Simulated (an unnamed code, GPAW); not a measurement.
# A Li chain with one Cl atom in line: relaxation, then transmission at several levels, part 4 of 4

Wanted: T(E) of a Li chain with one Cl atom in line at a relaxed geometry in two programs, beside the unrelaxed structure.

GPAW 26.7.0 and the unnamed code; unnamed-code plane waves; relaxation of the junction with the lead ends held (the session's first sound run).

So far, transmission at the Fermi level (one spin): step 3 (plane-wave reference (PBE)) 0.0151; step 5 (GPAW, szp: basis = "szp(dzp)", PBE, GPAW) 0.00239; step 6 (minimal basis, PBE, GPAW) 0.0241; step 7 (RPBE in the dzp basis: xc = "RPBE") 0.00257; step 8 (without the relaxation: geometry = "as built", PBE, GPAW) 0.00578.

## Step 10: The levels side by side (continued)

Table of transmission, zone mean, sum over the listed spins by energy, zero at the Fermi level:

```csv
energy (eV),pw-pbe,dzp,szp,sz,dzp-RPBE,asbuilt
-2.0000,0,4.9e-19,9.8e-24,7.6e-25,5.4e-19,4.4e-17
-1.7500,0,5.3e-19,6.0e-24,-4.4e-24,5.7e-19,3.8e-17
-1.5000,0,5.3e-19,2.0e-24,1.6e-21,5.8e-19,3.3e-17
-1.2500,0,3.4e-19,-2.6e-25,2.0e-17,3.7e-19,2.7e-17
-1.0000,0,-1.5e-17,6.9e-19,5.3e-5,-1.7e-17,1.3e-17
-0.7500,1.6e-4,3.7e-5,1.1e-5,0.00251,3.8e-5,3.0e-4
-0.5000,0.00264,9.5e-4,6.4e-4,0.0157,8.3e-4,0.00347
-0.2500,0.0143,0.00323,0.00247,0.0309,0.00275,0.00527
0.0000,0.0151,0.00304,0.00239,0.0241,0.00257,0.00578
0.2500,0.0134,0.00292,0.00222,0.0196,0.00251,0.00535
0.5000,0.0164,0.00373,0.00268,0.0200,0.00327,0.00517
0.7500,0.0267,0.00620,0.00428,0.0250,0.00552,0.00544
1.0000,0.0389,0.0119,0.00843,0.0360,0.0106,0.00590
1.2000,0.0534,0.0215,0.0165,0.0530,0.0193,0.00645
1.2500,0.0483,0.0253,0.0199,0.0591,0.0228,0.00664
1.5000,0.00194,0.0698,0.0582,0.112,0.0627,0.00800
1.7500,0.00524,0.193,0.171,0.256,0.190,0.00986
1.8000,0.00745,0.181,0.182,0.308,0.185,0.0102
2.0000,0.0238,0.0572,0.0868,0.643,0.0626,0.0103
```

## Step 11: A varied run

One more run, with changed settings.

This step: GPAW LCAO, PAW setups; Landauer transmission from Green's functions with principal layers (ASE), zero bias (GPAW 26.7.0).

Contents of run.py:

```python
import json
import numpy as np
from ase import Atoms
from ase.transport.calculators import TransportCalculator
from gpaw import GPAW, FermiDirac
from gpaw.lcao.tools import get_lcao_hamiltonian
from scipy.linalg import eigh

# The junction with lead layers at both ends, along the third cell vector
device = Atoms(
    ['Li', 'Li', 'Li', 'Li', 'Li', 'Li', 'Cl', 'Li', 'Li', 'Li', 'Li', 'Li', 'Li'],
    positions=[
        [4.50000, 4.50000, 1.47500],
        [4.50000, 4.50000, 4.42500],
        [4.50000, 4.50000, 7.37500],
        [4.50000, 4.50000, 10.32500],
        [5.36174, 2.79135, 12.70169],
        [4.63046, 4.17266, 15.42238],
        [4.42420, 4.55654, 17.57880],
        [4.43679, 4.53481, 19.77704],
        [4.41984, 4.57476, 23.16430],
        [4.50000, 4.50000, 26.62260],
        [4.50000, 4.50000, 29.57260],
        [4.50000, 4.50000, 32.52260],
        [4.50000, 4.50000, 35.47260]],
    cell=[[9.0, 0.0, 0.0], [0.0, 9.0, 0.0], [0.0, 0.0, 36.9476]],
    pbc=True)

# One principal layer of the lead: the first 3 atoms of the device
lead = Atoms(
    ['Li', 'Li', 'Li'],
    positions=[
        [4.50000, 4.50000, 1.47500],
        [4.50000, 4.50000, 4.42500],
        [4.50000, 4.50000, 7.37500]],
    cell=[[9.0, 0.0, 0.0], [0.0, 9.0, 0.0], [0.0, 0.0, 7.965]],
    pbc=True)

settings = dict(mode='lcao', basis='dzp', xc='PBE', h=0.2,
                occupations=FermiDirac(0.1), maxiter=60,
                mixer=dict(beta=0.1, nmaxold=8, weight=100.0),
                convergence=dict(density=0.0001))
energies = np.arange(-2, 2 + 1e-9, 0.025)
eta = 0.0001
n1, n2 = 1, 1
# k and -k transmit alike, so half of the mesh across the current serves
mesh = [(i, j) for i in range(n1) for j in range(n2) if (i, j) <= (-i % n1, -j % n2)]
weights = np.array([1 if (i, j) == (-i % n1, -j % n2) else 2 for i, j in mesh]) / (n1 * n2)

# [... helper functions left out ...]
fermi_lead = ground_state(lead, (1, 1, 13), 'lead.txt')
fermi_device = ground_state(device, (1, 1, 2), 'device.txt')
# [... loop over the mesh left out, but for ...]
        # Shift the lead onto the potential of the device's first layer
        shift = ((H[:, 0, 0] - H0[:, 0, 0]) / S0[0, 0]).real.mean()
# [...]
kT = 8.617333e-5 * 300
bias = [0.1, 0.2, 0.5, 1.0, 1.5, 2.0]
# [... integrals and printing left out ...]
```

Started as:

```sh
$ OMP_NUM_THREADS=1 OPENBLAS_NUM_THREADS=1 python run.py
```

Output:

```text
basis functions: device 73, principal layer 15
Fermi level: lead -2.6626 eV, device -2.5755 eV; lead shifted by 0.2841 eV
largest coupling past the next layer 3.44e-05 eV, largest misfit of the first layer 0.710 eV
  E-E_F (eV)   T (one spin)  channels
    -2.000    5.6109e-18    0.0000
    -1.975    5.6443e-18    0.0000
    -1.950    5.6767e-18    0.0000
    -1.925    5.7080e-18    0.0000
    -1.900    5.7380e-18    0.0000
    -1.875    5.7667e-18    0.0000
    -1.850    5.7938e-18    0.0000
    -1.825    5.8192e-18    0.0000
    -1.800    5.8426e-18    0.0000
    -1.775    5.8639e-18    0.0000
    -1.750    5.8826e-18    0.0000
    -1.725    5.8985e-18    0.0000
    -1.700    5.9111e-18    0.0000
    -1.675    5.9199e-18    0.0000
    -1.650    5.9243e-18    0.0000
    -1.625    5.9237e-18    0.0000
[...]
1.825    5.5443e-02    1.0000
     1.850    4.6763e-02    1.0000
     1.875    4.0195e-02    1.0000
     1.900    3.5199e-02    1.0000
     1.925    3.1380e-02    1.0000
     1.950    2.8452e-02    1.0000
     1.975    2.6205e-02    1.0000
     2.000    2.4489e-02    1.0000
conductance at 300 K: 0.0057823 G0 a cell; thermopower 12.65 uV/K
current from the zero-bias T(E) at 0.1 V: 0.042658 uA
current from the zero-bias T(E) at 0.2 V: 0.074189 uA
current from the zero-bias T(E) at 0.5 V: 0.11035 uA
current from the zero-bias T(E) at 1.0 V: 0.17648 uA
current from the zero-bias T(E) at 1.5 V: 0.30629 uA
current from the zero-bias T(E) at 2.0 V: 0.38952 uA
```

Hardware: 1 thread of Arm Neoverse V2, shared host.

The run finished. A setting was moved off its sound value on purpose, so it serves as a test and not as the result.

The fault put into the input: a lead period that doesn't match its atoms (period = 7.965).

Side by side:

```csv
quantity,this run,sound run,difference
conductance (G₀),0.0057823,0.0030441,0.00274
largest coupling past the next principal layer (eV),3.443e-5,1.280e-8,3.4e-5
largest misfit of the first principal layer (eV),0.71028,0.037706,0.673
shift that aligns the lead (eV),0.28413,2.122e-4,0.284
transmission at the Fermi level (one spin),0.0066057,0.0030382,0.00357
```

The two runs differ clearly in the largest misfit of the first principal layer: 0.710 eV against 0.0377 eV.

## Step 12: Outcome

```
conductance                                        : 0.00304 G₀
transmission at the Fermi level, mean of the spins : 0.00304
thermopower                                        : 3.70 μV/K
open channels of the lead there                    : 1
```

What this shows: In the dzp basis the junction conducts 0.00304 G₀ at 300 K, with T = 0.00304 a spin at the Fermi level; no smaller basis tried comes within 10 % of that conductance. Relaxation moved atoms by up to 2.0 Å and took the conductance from 0.00576 to 0.00304 G₀, as a ratio a smaller change than the step from dzp to the minimal basis. Plane waves (PBE) give T = 0.0151 there. The junction is in the tunnelling regime at the Fermi level. Measured against the first run (pw-pbe), the nearest curve is that of asbuilt (r.m.s. 0.014) and the farthest that of sz (0.12). Moves of this size go well beyond a change of bond lengths: the free chain atoms or the scatterer took up a new arrangement, and the name in the title describes the start. The leads kept an estimated spacing and the cell its length, so the junction may be under some tension or compression. The run had no spin polarisation, so a magnetic state, which chains and small molecules with open shells often have, wasn't tested. An evenly spaced straight chain is an idealisation: free chains tend to dimerise, zigzag or, where a band edge lies near the Fermi level, turn magnetic. The currents use the zero-bias T(E) throughout, which holds only while the bias is small against the distance to the nearest feature.

[Logs are printed without paths, hosts, clocks, repeated set-up lines and the standing remarks that a program may print on its own settings, such as how far it seeks lower states.]

[Hosts, paths, dates, database ids (printed as entryN), source tags and the programs' standing remarks are cut or masked in the printed files.]
